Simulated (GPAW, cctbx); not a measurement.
# (ZrN)3(ZrC)3: the scripts behind a bonding study

Short scripts, each with its output. The cell is a (ZrN)3(ZrC)3 superlattice along [001] of the rock-salt type, started at the mean lattice constant and relaxed freely, with no substrate.

### 1. Relax the structure

```text
cell
1.0
     3.291582066    0.000000000    0.000000000
     0.000000000    3.291582066    0.000000000
     0.000000000    0.000000000   13.965000000
Zr N C
6 3 3
Direct
0.000000000 0.000000000 0.833333333
0.500000000 0.500000000 0.000000000
0.000000000 0.000000000 0.166666667
0.500000000 0.500000000 0.333333333
0.000000000 0.000000000 0.500000000
0.500000000 0.500000000 0.666666667
0.500000000 0.500000000 0.833333333
0.000000000 0.000000000 0.000000000
0.500000000 0.500000000 0.166666667
0.000000000 0.000000000 0.333333333
0.500000000 0.500000000 0.500000000
0.000000000 0.000000000 0.666666667
```

```python
from ase.constraints import FixSymmetry
from ase.filters import FrechetCellFilter
from ase.io import read, write
from ase.optimize import BFGS
from ase.parallel import parprint
from gpaw import GPAW, PW, FermiDirac

atoms = read("start.vasp")
atoms.set_constraint(FixSymmetry(atoms))
atoms.calc = GPAW(mode=PW(900), xc="PBE", kpts={"size": (7, 7, 2), "gamma": True},
                 occupations=FermiDirac(0.1), maxiter=120, symmetry={"tolerance": 1e-5}, txt="relax.txt")
BFGS(FrechetCellFilter(atoms), maxstep=0.15).run(fmax=0.03, steps=50)
parprint("cell  %.4f %.4f %.4f  %.2f %.2f %.2f" % tuple(atoms.cell.cellpar()))
parprint("volume %.3f A^3, largest force %.3f eV/A, largest stress %.2f GPa" % (atoms.get_volume(), abs(atoms.get_forces()).max(), 160.218 * abs(atoms.get_stress()).max()))
atoms.set_constraint()
write("relaxed.vasp", atoms, direct=True)
```

```console
$ OMP_NUM_THREADS=1 mpirun -n 4 gpaw python run.py > gpaw.log
```

```text
      Step        Energy          fmax
BFGS:    0     -113.595481        0.667042
BFGS:    1     -113.613471        0.519723
BFGS:    2     -113.641278        0.122172
BFGS:    3     -113.642177        0.106716
BFGS:    4     -113.645794        0.055662
BFGS:    5     -113.645932        0.037238
BFGS:    6     -113.646124        0.015052
cell  3.2846 3.2846 13.9560  90.00 90.00 90.00
volume 150.566 A^3, largest force 0.010 eV/A, largest stress 0.19 GPa
```

Time: 5.8 min on 4 cores of Intel(R) Xeon(R) 6975P-C (Granite Rapids) (shared host), peak memory 1.9 GiB.

### 2. Build the all-electron density and subtract free atoms

```text
cell
1.0
     3.284612490    0.000000000    0.000000000
     0.000000000    3.284612490    0.000000000
     0.000000000    0.000000000   13.955966700
Zr N C
6 3 3
Direct
0.000000000 0.000000000 0.833160700
0.500000000 0.500000000 0.000000000
0.000000000 0.000000000 0.166839300
0.500000000 0.500000000 0.332936490
0.000000000 0.000000000 0.500000000
0.500000000 0.500000000 0.667063510
0.500000000 0.500000000 0.835940080
0.000000000 0.000000000 0.000000000
0.500000000 0.500000000 0.164059920
0.000000000 0.000000000 0.329643960
0.500000000 0.500000000 0.500000000
0.000000000 0.000000000 0.670356040
```

```python
import numpy as np
from ase.io import read
from ase.units import Bohr
from gpaw import GPAW, PW, FermiDirac
from gpaw.calculator import GPAW as OldGPAW
from gpaw.mpi import serial_comm, world
from scipy.special import erfc
from scipy.spatial import cKDTree

atoms = read("cell.vasp")
atoms.calc = GPAW(mode=PW(550), xc="PBE", kpts={"size": (8, 8, 2), "gamma": True},
                 occupations=FermiDirac(0.1), maxiter=120, symmetry={"tolerance": 1e-5}, txt="scf.txt")
atoms.get_potential_energy()
rho = atoms.calc.get_all_electron_density(gridrefinement=2)
moments = atoms.get_magnetic_moments() if atoms.calc.get_number_of_spins() == 2 else np.zeros(len(atoms))
total = atoms.get_magnetic_moment() if moments.any() else 0.0
if world.rank == 0:
    free = OldGPAW(mode=PW(550), xc="PBE", txt=None, communicator=serial_comm)
    neutral = atoms.copy()
    neutral.set_initial_magnetic_moments(None)
    free.initialize(neutral)
    free.set_positions(neutral)
    drho = rho - free.get_all_electron_density(gridrefinement=2)
    # GPAW starts from confined atoms: exchange their smooth part for that of the datasets' free atoms
    h = np.stack(np.meshgrid(*[np.fft.fftfreq(n, 1 / n) for n in drho.shape], indexing="ij"), -1)
    gabs = np.linalg.norm(h @ atoms.cell.reciprocal(), axis=-1)
    tails = np.fft.fftn(free.get_pseudo_density(gridrefinement=2))
    g, form, v0 = np.linspace(0, gabs.max(), 1500), {}, 0
    for e in set(atoms.symbols):
        idx = atoms.symbols.search(e)
        d = free.setups[idx[0]].data
        r, w = d.rgd.r_g * Bohr, d.rgd.r_g**2 * d.rgd.dr_g
        j0 = np.sinc(2 * g[:, None] * r)
        smooth = sum(f * p**2 for f, p in zip(d.f_j, d.phit_jg)) + np.sqrt(4 * np.pi) * d.nct_g
        full = sum(f * p**2 for f, p in zip(d.f_j, d.phi_jg)) + np.sqrt(4 * np.pi) * d.nc_g
        phase = sum(np.exp(-2j * np.pi * h @ s) for s in atoms.get_scaled_positions()[idx])
        tails -= np.interp(gabs, g, j0 @ (smooth * w)) * phase * drho.size / atoms.get_volume()
        form[e] = j0 @ (full * w)
        v0 += 2 * np.pi / 3 * 14.3996 * (full * w * r**2).sum() * len(idx)  # V A^3
    tails *= 0.5 * erfc((gabs - 1.8) / 0.25)  # the tails differ at long wavelengths alone
    drho += np.fft.ifftn(tails).real  # crystal minus superposed spherical free atoms
    np.save("drho.npy", drho)
    dv = atoms.get_volume() / drho.size
    print("grid", drho.shape, " electrons %.3f" % (rho.sum() * dv), " moved by bonding %.3f e" % (abs(drho).sum() * dv / 2))
    pts = np.indices(drho.shape).reshape(3, -1).T / drho.shape @ atoms.cell
    shifts = (np.indices((3, 3, 3)).reshape(3, -1).T - 1) @ atoms.cell
    images = (atoms.positions[None] + shifts[:, None]).reshape(-1, 3)
    dist, idx = cKDTree(images).query(pts, k=4)
    out = drho.ravel()[dist[:, 0] > 0.5]
    print("deformation density beyond 0.5 A of the nuclei: max %.3f, min %.3f e/A^3" % (out.max(), out.min()))
    tie = dist < dist[:, :1] + 1e-4
    q = -np.bincount((idx % len(atoms))[tie], (drho.ravel()[:, None] / tie.sum(1, keepdims=True) * tie)[tie], len(atoms)) * dv
    print("atom        x       y       z   Voronoi charge  moment")
    for a, s, c, m in zip(atoms, atoms.get_scaled_positions(), q, moments):
        print("%-2s%-3d %7.4f %7.4f %7.4f %10.3f %10.2f" % (a.symbol, a.index + 1, *s, c, m))
    np.savez("free.npz", g=g, **form)
    print("mean inner potential of superposed free atoms %.3f V" % (v0 / atoms.get_volume()))
    print("total magnetic moment %.3f muB" % total)
```

```console
$ OMP_NUM_THREADS=1 mpirun -n 4 gpaw python run.py > gpaw.log
```

```text
grid (36, 36, 160)  electrons 279.000  moved by bonding 3.119 e
deformation density beyond 0.5 A of the nuclei: max 0.134, min -0.093 e/A^3
atom        x       y       z   Voronoi charge  moment
Zr1    0.0000  0.0000  0.8332      0.451       0.00
Zr2    0.5000  0.5000  0.0000      0.441       0.00
Zr3    0.0000  0.0000  0.1668      0.451       0.00
Zr4    0.5000  0.5000  0.3329      0.450       0.00
Zr5    0.0000  0.0000  0.5000      0.452       0.00
Zr6    0.5000  0.5000  0.6671      0.450       0.00
N 7    0.5000  0.5000  0.8359     -0.398       0.00
N 8    0.0000  0.0000  0.0000     -0.412       0.00
N 9    0.5000  0.5000  0.1641     -0.398       0.00
C 10   0.0000  0.0000  0.3296     -0.503       0.00
C 11   0.5000  0.5000  0.5000     -0.481       0.00
C 12   0.0000  0.0000  0.6704     -0.503       0.00
mean inner potential of superposed free atoms 26.875 V
total magnetic moment 0.000 muB
```

Time: 53 s.

### 3. Fourier-transform the difference

```python
from cctbx import adptbx, crystal, miller, xray
from cctbx.eltbx import tiny_pse
import numpy as np

cs = crystal.symmetry(unit_cell=(3.2846, 3.2846, 13.956, 90, 90, 90), space_group_symbol='Hall: -P 4 2')  # P4/mmm
atoms = [  # label, site, U (iso, or U11 U22 U33 U12 U13 U23 in A^2), occupancy
    ("Zr1", (0, 0, 0.83316), 0.0000, 1),
    ("Zr2", (0.5, 0.5, 0), 0.0000, 1),
    ("Zr3", (0.5, 0.5, 0.33294), 0.0000, 1),
    ("Zr4", (0, 0, 0.5), 0.0000, 1),
    ("N1", (0.5, 0.5, 0.83594), 0.0000, 1),
    ("N2", (0, 0, 0), 0.0000, 1),
    ("C1", (0, 0, 0.32964), 0.0000, 1),
    ("C2", (0.5, 0.5, 0.5), 0.0000, 1),
]
xs = xray.structure(crystal_symmetry=cs)
for label, site, u, occ in atoms:
    u = adptbx.u_cif_as_u_star(cs.unit_cell(), u) if isinstance(u, tuple) else u
    xs.add_scatterer(xray.scatterer(label, site=site, u=u, occupancy=occ))
xs.scattering_type_registry(table="wk1995")
drho = np.load("drho.npy")
T = np.array([[1, 0, 0], [0, 1, 0], [0, 0, 1]])  # conventional axes in terms of the primitive ones
dF = np.fft.ifftn(drho) * 150.56645  # electrons a conventional cell, indexed by primitive hkl
ms = miller.build_set(cs, anomalous_flag=False, d_min=0.9).sort("resolution")
iam = ms.structure_factors_from_scatterers(xs, algorithm="direct").f_calc()
p1 = xs.expand_to_p1()
z = np.array([tiny_pse.table(sc.scattering_type).atomic_number() for sc in p1.scatterers()])
x = np.array(p1.sites_frac())
free = np.load("free.npz")
print("static structure factors of the conventional cell: F in electrons, V (Mott-Bethe) in volts")
print("   h  k  l      d  |F| table  |F| free   |F| DFT   change   |V| free  |V| DFT  change %")
for h, d, table in list(zip(ms.indices(), ms.d_spacings().data(), iam.data()))[:16]:
    df = dF[tuple(np.rint(np.linalg.solve(T, h)).astype(int))]
    phase = np.exp(2j * np.pi * x @ h)
    f = sum(np.interp(1 / d, free["g"], free[sc.scattering_type]) * p for sc, p in zip(p1.scatterers(), phase))
    fz = (z * phase).sum()
    c = 14.3996 * d * d / (np.pi * cs.unit_cell().volume())
    v0, v1 = abs(fz - f) * c, abs(fz - f - df) * c
    print("%4d%3d%3d %7.4f %9.3f %9.3f %9.3f %8.3f %9.3f %8.3f %8s" % (h + (d, abs(table), abs(f), abs(f + df), abs(f + df) - abs(f), v0, v1, "%.1f" % (100 * (v1 / v0 - 1)) if v0 > 0.02 else "-")))
```

```console
$ python run.py
```

```text
static structure factors of the conventional cell: F in electrons, V (Mott-Bethe) in volts
   h  k  l      d  |F| table  |F| free   |F| DFT   change   |V| free  |V| DFT  change %
   0  0  1 13.9560     2.554     2.553     2.471   -0.082     0.101    0.384    279.6
   0  0  2  6.9780     0.528     0.528     0.540    0.012     0.059    0.041    -30.3
   0  0  3  4.6520     1.089     1.076     0.941   -0.135     0.041    0.048     18.5
   0  0  4  3.4890     0.959     0.962     1.031    0.069     0.088    0.063    -29.0
   1  0  0  3.2846     1.074     1.051     0.982   -0.069     0.017    0.006        -
   1  0  1  3.1972     0.185     0.185     0.177   -0.008     0.005    0.008        -
   1  0  2  2.9718     1.662     1.616     1.483   -0.133     0.081    0.045    -44.1
   0  0  5  2.7912     0.240     0.196     0.078   -0.118     0.202    0.137    -32.3
   1  0  3  2.6832   166.394   166.379   164.238   -2.141     7.597    8.067      6.2
   1  0  4  2.3916     2.723     2.680     2.815    0.135     0.122    0.099    -19.2
   0  0  6  2.3260   207.121   206.903   208.008    1.106    11.842   11.660     -1.5
   1  1  0  2.3226   207.124   206.905   208.062    1.157    11.839   11.649     -1.6
   1  1  1  2.2911     2.247     2.207     2.299    0.092     0.053    0.038    -28.0
   1  1  2  2.2037     0.389     0.389     0.405    0.016     0.026    0.024     -8.7
   1  0  5  2.1270     0.897     0.893     0.866   -0.027     0.026    0.030     14.5
   1  1  3  2.0780     0.906     0.890     0.946    0.056     0.016    0.009        -
```

Time: 0.26 s on 1 core of Intel(R) Xeon(R) 6975P-C (Granite Rapids) (shared host), peak memory 0.08 GiB.

[Outputs are excerpts: Python notices, other lines and further rows are left out; steps that failed or that the build refused (PBEsol, TPSS) are not shown.]

[Logs are printed without paths, hosts, clocks, repeated set-up lines and the standing remarks that a program may print on its own settings, such as how far it seeks lower states.]
